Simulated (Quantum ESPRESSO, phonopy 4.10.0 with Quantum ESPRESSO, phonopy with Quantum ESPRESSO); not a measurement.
# C, 1 layer: zone-centre modes from displaced atoms

Is this structure of C, 1 layer stable at the zone centre?

Calculated with Quantum ESPRESSO 7.5; DFT LDA, plane waves, GBRV ultrasoft pseudopotentials (first level).

## 1. Starting point

The cell holds 2 atoms: 2 C. Its edges and angles: a = 2.460 Å, b = 2.460 Å, c = 15.000 Å, α = 90.0°, β = 90.0°, γ = 120.0°. Vacuum lies along c.

Coordinates:

```
CELL_PARAMETERS angstrom
1.23000 -2.13042 0.00000
1.23000 2.13042 0.00000
0.00000 0.00000 15.00000
ATOMIC_POSITIONS crystal
C 0.00000 0.00000 0.50000
C 0.33333 0.66667 0.50000
```

## 2. The level's own cell, Quantum ESPRESSO LDA

A level has its own equilibrium cell, which is sought here; levels that aren't relaxed below take the first one's cell. Plane waves with GBRV ultrasoft potentials: the basis doesn't move with the atoms and converges with the cutoff.

relax.py reads:

```python
import os
import numpy as np
from ase.io import read, write
from ase.calculators.espresso import Espresso, EspressoProfile
from ase.constraints import FixSymmetry
from ase.optimize import BFGS
from ase.filters import FrechetCellFilter

def calculator(label):
    return Espresso(profile=EspressoProfile(command='mpirun -n 4 pw.x -nk 4', pseudo_dir=os.path.abspath('pseudo')), directory=label,
                    pseudopotentials={'C': 'C.upf'}, kpts=(15, 15, 1),
                    input_data=dict(ecutwfc=61.0, ecutrho=366.0, occupations='smearing', smearing='fd', degauss=0.00735, conv_thr=1e-10,
                                    mixing_beta=0.7, electron_maxstep=200, tprnfor=True, tstress=True))

atoms = read('POSCAR')
atoms.set_constraint(FixSymmetry(atoms, symprec=1e-3))
atoms.calc = calculator('relax')
opt = BFGS(FrechetCellFilter(atoms, mask=[1, 1, 0, 0, 0, 1]), trajectory='relax.traj')
if not opt.run(fmax=0.002, steps=80):
    raise RuntimeError('relaxation not converged')
print('cell', atoms.cell.cellpar().round(4), 'volume per atom', round(atoms.get_volume() / len(atoms), 4))
```

POSCAR reads:

```
C 
 1.0000000000000000
     1.2300000000000000   -2.1304224933097191    0.0000000000000000
     1.2300000000000000    2.1304224933097191    0.0000000000000000
     0.0000000000000000    0.0000000000000000   15.0000000000000000
 C  
   2
Direct
 -0.0000000000000000  0.0000000000000000  0.5000000000000000
  0.3333333333333333  0.6666666666666666  0.5000000000000000
```

The run is started by

```
> python relax.py
```

Output:

```text
[clock times left out]
Step          Energy          fmax
BFGS:    0     -313.647974        0.444982
BFGS:    1     -313.652199        0.229042
BFGS:    2     -313.653658        0.003491
BFGS:    3     -313.653659        0.000036
cell [  2.4441   2.4441  15.      90.      90.     120.    ] volume per atom 38.7987
```

Run time: 18 s. Hardware: 4 MPI ranks of Arm Neoverse V1, shared host; 68 s of CPU time.

The steps of the relaxation:

```tsv
step	energy less that of the first step (eV)	volume (Å³)
1	0.0000	78.61
2	-0.0042	78.11
3	-0.0057	77.59
4	-0.0057	77.60
```

```tsv
cell as run	before	after	change
a (Å)	2.460	2.444	-0.6 %
b (Å)	2.460	2.444	-0.6 %
```

Final coordinates:

```cif
data_structure
_symmetry_space_group_name_H-M 'P 1'
_symmetry_Int_Tables_number 1
_cell_length_a 2.4441
_cell_length_b 2.4441
_cell_length_c 15.0000
_cell_angle_alpha 90.000
_cell_angle_beta 90.000
_cell_angle_gamma 120.000
_cell_volume 77.60
loop_
_atom_site_label
_atom_site_type_symbol
_atom_site_fract_x
_atom_site_fract_y
_atom_site_fract_z
_atom_site_occupancy
C1 C 0.00000 0.00000 0.50000 1
C2 C 0.33333 0.66667 0.50000 1
```

Worked out from the results:

```yaml
area_per_atom: 2.587 Å²
```

The cutoff is raised for this step, since the stress converges more slowly than the forces and a low one would shrink the cell.

## 3. Displaced cells, Quantum ESPRESSO LDA (own cell)

At the zone centre all cells move alike, so single atoms of the unit cell are moved, by 0.02 Å along the few directions that symmetry leaves unlike. In this tall cell the chosen directions point almost along c, so the in-plane shifts are only some thousandths of an Å and the in-plane and shear modes carry more noise.

forces.py reads:

```python
import os
import numpy as np
from ase.io import read, write
from ase.calculators.espresso import Espresso, EspressoProfile
from glob import glob

def calculator(label):
    return Espresso(profile=EspressoProfile(command='mpirun -n 4 pw.x -nk 4', pseudo_dir=os.path.abspath('pseudo')), directory=label,
                    pseudopotentials={'C': 'C.upf'}, kpts=(15, 15, 1),
                    input_data=dict(ecutwfc=45.0, ecutrho=270.0, occupations='smearing', smearing='fd', degauss=0.00735, conv_thr=1e-10,
                                    mixing_beta=0.7, electron_maxstep=200, tprnfor=True, tstress=False))

forces = []
for name in sorted(glob('POSCAR-*')):
    atoms = read(name, format='vasp')
    atoms.calc = calculator(name.replace('POSCAR', 'disp'))
    forces.append(atoms.get_forces())
    print(name, 'energy', round(atoms.get_potential_energy(), 6), 'eV  largest force', round(float(abs(forces[-1]).max()), 5), 'eV/A', flush=True)
np.save('forces.npy', np.array(forces))
```

POSCAR reads:

```
C 
 1.0000000000000000
     1.2220319963987742   -2.1166215062375047    0.0000000000000000
     1.2220319963987742    2.1166215062375047    0.0000000000000000
     0.0000000000000000    0.0000000000000000   15.0000000000000000
 C  
   2
Direct
 -0.0000000000000000 -0.0000000000000000  0.5000000000000000
  0.3333333333333333  0.6666666666666666  0.5000000000000000
```

displace.py reads:

```python
import phonopy
from phonopy.interface.calculator import read_crystal_structure, write_supercells_with_displacements

cell, info = read_crystal_structure('POSCAR', interface_mode='vasp')
ph = phonopy.Phonopy(cell, supercell_matrix=[1, 1, 1], primitive_matrix='P')
ph.generate_displacements(distance=0.02)
write_supercells_with_displacements('vasp', ph.supercell, ph.supercells_with_displacements)
ph.save('phonopy_disp.yaml')
print(len(ph.supercells_with_displacements), 'displaced supercells of', len(ph.supercell), 'atoms')
```

The run is started by

```
> python displace.py
> python forces.py
```

Output:

```text
POSCAR-001 energy -313.646012 eV  largest force 0.35297 eV/A
```

Run time: 7 s. Hardware: 4 MPI ranks.

The largest force component is 0.35 eV/Å. The forces are taken at 45 Ry, well under the cutoff of the relaxation, so they carry a larger basis error.

## 4. Force constants by phonopy, Quantum ESPRESSO LDA (own cell)

Forces over shifts give the constants, symmetry fills in the rest, and the drift of the forces is removed so that the acoustic modes vanish at Γ.

phonons.py reads:

```python
import numpy as np
import phonopy

ph = phonopy.load('phonopy_disp.yaml', produce_fc=False, is_nac=False)
f = np.load('forces.npy')
ph.forces = f - f.mean(axis=1, keepdims=True)
ph.produce_force_constants()
ph.symmetrize_force_constants()
ph.run_qpoints([[0, 0, 0]])
print('THz', np.round(ph.qpoints.frequencies[0], 3))
ph.set_irreps([0, 0, 0], degeneracy_tolerance=0.05)
ph.show_irreps()
```

The run is started by

```
> python phonons.py
```

Output:

```text
THz [-0.    -0.     0.    26.976 46.848 46.848]

-------------------------------
  Irreducible representations
-------------------------------
q-point: [0. 0. 0.]
Point group: 6/mmm
Point group at q-point: 6/mmm

Original rotation matrices:

     1         2         3         4         5         6
 --------  --------  --------  --------  --------  --------
  1  0  0  -1  0  0   1 -1  0  -1  1  0   0 -1  0   0  1  0
  0  1  0   0 -1  0   1  0  0  -1  0  0   1 -1  0  -1  1  0
  0  0  1   0  0 -1   0  0  1   0  0 -1   0  0  1   0  0 -1

     7         8         9        10        11        12
 --------  --------  --------  --------  --------  --------
 -1  0  0   1  0  0  -1  1  0   1 -1  0   0  1  0   0 -1  0
  0 -1  0   0  1  0  -1  0  0   1  0  0  -1  1  0   1 -1  0
  0  0  1   0  0 -1   0  0  1   0  0 -1   0  0  1   0  0 -1

    13        14        15        16        17        18
 --------  --------  --------  --------  --------  --------
  1  0  0  -1  0  0   1 -1  0  -1  1  0   0 -1  0   0  1  0
  1 -1  0  -1  1  0   0 -1  0   0  1  0  -1  0  0   1  0  0
  0  0 -1   0  0  1   0  0 -1   0  0  1   0  0 -1   0  0  1

    19        20        21        22        23        24
 --------  --------  --------  --------  --------  --------
 -1  0  0   1  0  0  -1  1  0   1 -1  0   0  1  0   0 -1  0
 -1  1  0   1 -1  0   0  1  0   0 -1  0   1  0  0  -1  0  0
  0  0 -1   0  0  1   0  0 -1   0  0  1   0  0 -1   0  0  1

Transformation matrix:

 0.000  1.000  0.000
-1.000  1.000  0.000
 0.000  0.000  1.000

Rotation matrices after transformation matrix:

     E         i        C6        S3        C3        S6
 --------  --------  --------  --------  --------  --------
  1  0  0  -1  0  0   1 -1  0  -1  1  0   0 -1  0   0  1  0
  0  1  0   0 -1  0   1  0  0  -1  0  0   1 -1  0  -1  1  0
  0  0  1   0  0 -1   0  0  1   0  0 -1   0  0  1   0  0 -1

    C2        sgh       C3        S6        C6        S3
 --------  --------  --------  --------  --------  --------
 -1  0  0   1  0  0  -1  1  0   1 -1  0   0  1  0   0 -1  0
  0 -1  0   0  1  0  -1  0  0   1  0  0  -1  1  0   1 -1  0
  0  0  1   0  0 -1   0  0  1   0  0 -1   0  0  1   0  0 -1

   C2''       sgv       C2'       sgd      C2''       sgv
 --------  --------  --------  --------  --------  --------
  0 -1  0   0  1  0  -1  0  0   1  0  0  -1  1  0   1 -1  0
 -1  0  0   1  0  0  -1  1  0   1 -1  0   0  1  0   0 -1  0
  0  0 -1   0  0  1   0  0 -1   0  0  1   0  0 -1   0  0  1

    C2'       sgd      C2''       sgv       C2'       sgd
 --------  --------  --------  --------  --------  --------
  0  1  0   0 -1  0   1  0  0  -1  0  0   1 -1  0  -1  1  0
  1  0  0  -1  0  0   1 -1  0  -1  1  0   0 -1  0   0  1  0
  0  0 -1   0  0  1   0  0 -1   0  0  1   0  0 -1   0  0  1

Character table:

  1 (  -0.000): Not found. Try adjusting tolerance value in IRREPS.
    ( 3,   0.0) ( 3, 180.0) ( 2,   0.0) ( 2, 180.0) ( 0,   0.0) ( 0,   0.0)
    ( 1, 180.0) ( 1,   0.0) ( 0,   0.0) ( 0,   0.0) ( 2,   0.0) ( 2, 180.0)
    ( 1, 180.0) ( 1,   0.0) ( 1, 180.0) ( 1,   0.0) ( 1, 180.0) ( 1,   0.0)
    ( 1, 180.0) ( 1,   0.0) ( 1, 180.0) ( 1,   0.0) ( 1, 180.0) ( 1,   0.0)

  4 (  26.976): B1g
    ( 1,   0.0) ( 1,   0.0) ( 1, 180.0) ( 1, 180.0) ( 1,   0.0) ( 1,   0.0)
    ( 1, 180.0) ( 1, 180.0) ( 1,   0.0) ( 1,   0.0) ( 1, 180.0) ( 1, 180.0)
    ( 1, 180.0) ( 1, 180.0) ( 1,   0.0) ( 1,   0.0) ( 1, 180.0) ( 1, 180.0)
    ( 1,   0.0) ( 1,   0.0) ( 1, 180.0) ( 1, 180.0) ( 1,   0.0) ( 1,   0.0)

  5 (  46.848): E2g
    ( 2,   0.0) ( 2,   0.0) ( 1, 180.0) ( 1, 180.0) ( 1, 180.0) ( 1, 180.0)
    ( 2,   0.0) ( 2,   0.0) ( 1, 180.0) ( 1, 180.0) ( 1, 180.0) ( 1, 180.0)
    ( 0,   0.0) ( 0,   0.0) ( 0,   0.0) ( 0,   0.0) ( 0,   0.0) ( 0,   0.0)
    ( 0,   0.0) ( 0,   0.0) ( 0,   0.0) ( 0,   0.0) ( 0,   0.0) ( 0,   0.0)
```

Numbers from this step:

- highest optical zone-centre mode (no LO-TO term): 1563 cm⁻¹
- lowest optical zone-centre mode: 899.8 cm⁻¹

No LO-TO term; unit eigenvectors of the mass-weighted matrix. Modes at Γ:

```tsv
mode	frequency (cm⁻¹)
1	0.0
2	0.0
3	0.0
4	899.8
5	1562.7
6	1562.7
```

Displacements in mode 4 (899.8 cm⁻¹), the largest set to 1:
```
C1   0.00  0.00  1.00
C2   0.00  0.00 -1.00
```

Displacements in mode 5 (1562.7 cm⁻¹), the largest set to 1:
```
C1   1.00  0.00  0.00
C2  -1.00  0.00  0.00
```

The lowest optical mode at Γ lies at 900 cm⁻¹.

## 5. Relaxing the cell, Quantum ESPRESSO PBEsol

A level has its own equilibrium cell, which is sought here; levels that aren't relaxed below take the first one's cell. Plane waves with GBRV ultrasoft potentials: the basis doesn't move with the atoms and converges with the cutoff.

The potential files change with the level, under the same file names as before.

This step: DFT PBEsol, plane waves, GBRV ultrasoft pseudopotentials (Quantum ESPRESSO 7.5).

relax.py is that of step 2.

POSCAR is that of step 3.

The run is started by

```
> python relax.py
```

Output:

```text
[clock times left out]
Step          Energy          fmax
BFGS:    0     -312.251616        0.432111
BFGS:    1     -312.255657        0.215135
BFGS:    2     -312.257034        0.002993
BFGS:    3     -312.257036        0.000036
cell [  2.4592   2.4592  15.      90.      90.     120.    ] volume per atom 39.282
```

It took 20 s on 4 MPI ranks.

Relaxation path:

```tsv
step	energy less that of the first step (eV)	volume (Å³)
1	0.0000	77.60
2	-0.0040	78.08
3	-0.0054	78.56
4	-0.0054	78.56
```

```tsv
cell as run	before	after	change
a (Å)	2.444	2.459	+0.6 %
b (Å)	2.444	2.459	+0.6 %
```

The relaxed structure:

```
CELL_PARAMETERS angstrom
1.22962 -2.12976 0.00000
1.22962 2.12976 0.00000
0.00000 0.00000 15.00000
ATOMIC_POSITIONS crystal
C 0.00000 0.00000 0.50000
C 0.33333 0.66667 0.50000
```

Numbers from this step:

- area per atom: 2.619 Å²

The cutoff is raised for this step, since the stress converges more slowly than the forces and a low one would shrink the cell.

## 6. Displaced cells, Quantum ESPRESSO PBEsol (own cell)

In this tall cell the chosen directions point almost along c, so the in-plane shifts are only some thousandths of an Å and the in-plane and shear modes carry more noise.

forces.py is that of step 3.

POSCAR reads:

```
C 
 1.0000000000000000
     1.2296198093551871   -2.1297639837963409    0.0000000000000000
     1.2296198093551871    2.1297639837963409    0.0000000000000000
     0.0000000000000000    0.0000000000000000   15.0000000000000000
 C  
   2
Direct
 -0.0000000000000000 -0.0000000000000000  0.5000000000000000
  0.3333333333333333  0.6666666666666666  0.5000000000000000
```

displace.py is that of step 3.

The run is started by

```
> python displace.py
> python forces.py
```

Output:

```text
POSCAR-001 energy -312.249862 eV  largest force 0.33672 eV/A
```

The job ended after 7.5 s (4 MPI ranks; 28 s of CPU time).

The largest force component is 0.34 eV/Å. The forces are taken at 45 Ry, well under the cutoff of the relaxation, so they carry a larger basis error.

## 7. From forces to phonons, Quantum ESPRESSO PBEsol (own cell)

phonons.py is that of step 4.

The run is started by

```
> python phonons.py
```

Output:

```text
THz [-0.     0.     0.    26.35  46.301 46.301]

-------------------------------
  Irreducible representations
-------------------------------
q-point: [0. 0. 0.]
Point group: 6/mmm
Point group at q-point: 6/mmm

Original rotation matrices:

     1         2         3         4         5         6
 --------  --------  --------  --------  --------  --------
  1  0  0  -1  0  0   1 -1  0  -1  1  0   0 -1  0   0  1  0
  0  1  0   0 -1  0   1  0  0  -1  0  0   1 -1  0  -1  1  0
  0  0  1   0  0 -1   0  0  1   0  0 -1   0  0  1   0  0 -1

     7         8         9        10        11        12
 --------  --------  --------  --------  --------  --------
 -1  0  0   1  0  0  -1  1  0   1 -1  0   0  1  0   0 -1  0
  0 -1  0   0  1  0  -1  0  0   1  0  0  -1  1  0   1 -1  0
  0  0  1   0  0 -1   0  0  1   0  0 -1   0  0  1   0  0 -1

    13        14        15        16        17        18
 --------  --------  --------  --------  --------  --------
  1  0  0  -1  0  0   1 -1  0  -1  1  0   0 -1  0   0  1  0
  1 -1  0  -1  1  0   0 -1  0   0  1  0  -1  0  0   1  0  0
  0  0 -1   0  0  1   0  0 -1   0  0  1   0  0 -1   0  0  1

    19        20        21        22        23        24
 --------  --------  --------  --------  --------  --------
 -1  0  0   1  0  0  -1  1  0   1 -1  0   0  1  0   0 -1  0
 -1  1  0   1 -1  0   0  1  0   0 -1  0   1  0  0  -1  0  0
  0  0 -1   0  0  1   0  0 -1   0  0  1   0  0 -1   0  0  1

Transformation matrix:

 0.000  1.000  0.000
-1.000  1.000  0.000
 0.000  0.000  1.000

Rotation matrices after transformation matrix:

     E         i        C6        S3        C3        S6
 --------  --------  --------  --------  --------  --------
  1  0  0  -1  0  0   1 -1  0  -1  1  0   0 -1  0   0  1  0
  0  1  0   0 -1  0   1  0  0  -1  0  0   1 -1  0  -1  1  0
  0  0  1   0  0 -1   0  0  1   0  0 -1   0  0  1   0  0 -1

    C2        sgh       C3        S6        C6        S3
 --------  --------  --------  --------  --------  --------
 -1  0  0   1  0  0  -1  1  0   1 -1  0   0  1  0   0 -1  0
  0 -1  0   0  1  0  -1  0  0   1  0  0  -1  1  0   1 -1  0
  0  0  1   0  0 -1   0  0  1   0  0 -1   0  0  1   0  0 -1

   C2''       sgv       C2'       sgd      C2''       sgv
 --------  --------  --------  --------  --------  --------
  0 -1  0   0  1  0  -1  0  0   1  0  0  -1  1  0   1 -1  0
 -1  0  0   1  0  0  -1  1  0   1 -1  0   0  1  0   0 -1  0
  0  0 -1   0  0  1   0  0 -1   0  0  1   0  0 -1   0  0  1

    C2'       sgd      C2''       sgv       C2'       sgd
 --------  --------  --------  --------  --------  --------
  0  1  0   0 -1  0   1  0  0  -1  0  0   1 -1  0  -1  1  0
  1  0  0  -1  0  0   1 -1  0  -1  1  0   0 -1  0   0  1  0
  0  0 -1   0  0  1   0  0 -1   0  0  1   0  0 -1   0  0  1

Character table:

  1 (  -0.000): Not found. Try adjusting tolerance value in IRREPS.
    ( 3,   0.0) ( 3, 180.0) ( 2,   0.0) ( 2, 180.0) ( 0,   0.0) ( 0,   0.0)
    ( 1, 180.0) ( 1,   0.0) ( 0,   0.0) ( 0,   0.0) ( 2,   0.0) ( 2, 180.0)
    ( 1, 180.0) ( 1,   0.0) ( 1, 180.0) ( 1,   0.0) ( 1, 180.0) ( 1,   0.0)
    ( 1, 180.0) ( 1,   0.0) ( 1, 180.0) ( 1,   0.0) ( 1, 180.0) ( 1,   0.0)

  4 (  26.350): B1g
    ( 1,   0.0) ( 1,   0.0) ( 1, 180.0) ( 1, 180.0) ( 1,   0.0) ( 1,   0.0)
    ( 1, 180.0) ( 1, 180.0) ( 1,   0.0) ( 1,   0.0) ( 1, 180.0) ( 1, 180.0)
    ( 1, 180.0) ( 1, 180.0) ( 1,   0.0) ( 1,   0.0) ( 1, 180.0) ( 1, 180.0)
    ( 1,   0.0) ( 1,   0.0) ( 1, 180.0) ( 1, 180.0) ( 1,   0.0) ( 1,   0.0)

  5 (  46.301): E2g
    ( 2,   0.0) ( 2,   0.0) ( 1, 180.0) ( 1, 180.0) ( 1, 180.0) ( 1, 180.0)
    ( 2,   0.0) ( 2,   0.0) ( 1, 180.0) ( 1, 180.0) ( 1, 180.0) ( 1, 180.0)
    ( 0,   0.0) ( 0,   0.0) ( 0,   0.0) ( 0,   0.0) ( 0,   0.0) ( 0,   0.0)
    ( 0,   0.0) ( 0,   0.0) ( 0,   0.0) ( 0,   0.0) ( 0,   0.0) ( 0,   0.0)
```

Worked out from the results:

- highest optical zone-centre mode (no LO-TO term): 1544 cm⁻¹
- lowest optical zone-centre mode: 878.9 cm⁻¹

No LO-TO term; unit eigenvectors of the mass-weighted matrix. Modes at Γ:

```tsv
mode	frequency (cm⁻¹)
1	0.0
2	0.0
3	0.0
4	878.9
5	1544.4
6	1544.4
```

The highest optical mode goes from 1563 cm⁻¹ in the first level to 1544 cm⁻¹, in a cell 1.2 % larger, which alone would push it that way.

## 8. Side by side: Quantum ESPRESSO LDA GBRV ultrasoft 45 (own cell) and Quantum ESPRESSO PBEsol GBRV ultrasoft 45 (own cell)

Modes are matched by rank at each shared wavevector, so modes of unlike symmetry can be paired where their order differs.

Numbers from this step:

```yaml
root_mean_square_difference: 19.18 cm⁻¹
largest_difference: 20.89 cm⁻¹
```

Mode numbers are those of the first run; the acoustic modes at Γ are left out. Frequencies side by side, by row:

```tsv
q (reciprocal lattice)	mode	Quantum ESPRESSO LDA GBRV ultrasoft 45 (own cell) (cm⁻¹)	Quantum ESPRESSO PBEsol GBRV ultrasoft 45 (own cell) (cm⁻¹)
0 0 0	4	899.8	878.9
0 0 0	5	1563	1544
0 0 0	6	1563	1544
```

The largest difference on the solved modes is 20.9 cm⁻¹, 1.3 % of the first level's highest frequency, between 900 and 879 cm⁻¹ as paired by rank.

## 9. The ladder

Results and cost are set side by side.

Optical modes at the zone centre, no LO-TO term; the CPU times of displaced-cell rows hold their relaxation where they had one. Levels:

```tsv
level	volume (Å³/atom)	highest (cm⁻¹)	median (cm⁻¹)	lowest optical (cm⁻¹)	imaginary modes	CPU time (s)
Quantum ESPRESSO LDA GBRV ultrasoft 45 (own cell)	38.8	1563	1563	899.8	0	93.6
Quantum ESPRESSO PBEsol GBRV ultrasoft 45 (own cell)	39.28	1544	1544	878.9	0	105
```

The highest mode spans 1544.4 to 1562.7 cm⁻¹ over the rows.

## 10. Summary of results

| Property | Result |
| --- | --- |
| space group after relaxation | P6/mmm |
| highest and lowest optical mode, Quantum ESPRESSO LDA GBRV ultrasoft 45 (own cell) | 1563 and 900 cm⁻¹ |
| highest and lowest optical mode, Quantum ESPRESSO PBEsol GBRV ultrasoft 45 (own cell) | 1544 and 879 cm⁻¹ |
| highest optical zone-centre mode (no LO-TO term) (first level) | 1563 cm⁻¹ |

With Quantum ESPRESSO LDA the optical modes of C at the zone centre run from 900 to 1563 cm⁻¹, so it is stable at Γ. Each in its own relaxed cell, Quantum ESPRESSO PBEsol GBRV ultrasoft 45 misses Quantum ESPRESSO LDA GBRV ultrasoft 45 by 1.2 % of its highest frequency (root mean square). Where modes are paired by rank, a crossing of modes can hide larger changes than these shares show. No row of the table has an imaginary mode at the zone centre; other wavevectors were not solved. These are harmonic frequencies at zero temperature: anharmonic shifts and linewidths and thermal expansion are left out. The sheet is repeated along c with vacuum between and no cut of the Coulomb interaction. In a metal the frequencies hang on the k mesh and the smearing, most of all near Kohn anomalies. The cell holds a single layer. Volumes include the vacuum, so their changes are changes of area.

[Host names and launcher messages were left out of these logs when they were recorded.]

[Logs are printed without paths, hosts, clocks, repeated set-up lines and the standing remarks that a program may print on its own settings, such as how far it seeks lower states.]

[Hosts, paths, dates, database ids (printed as entryN), source tags and the programs' standing remarks are cut or masked in the printed files.]
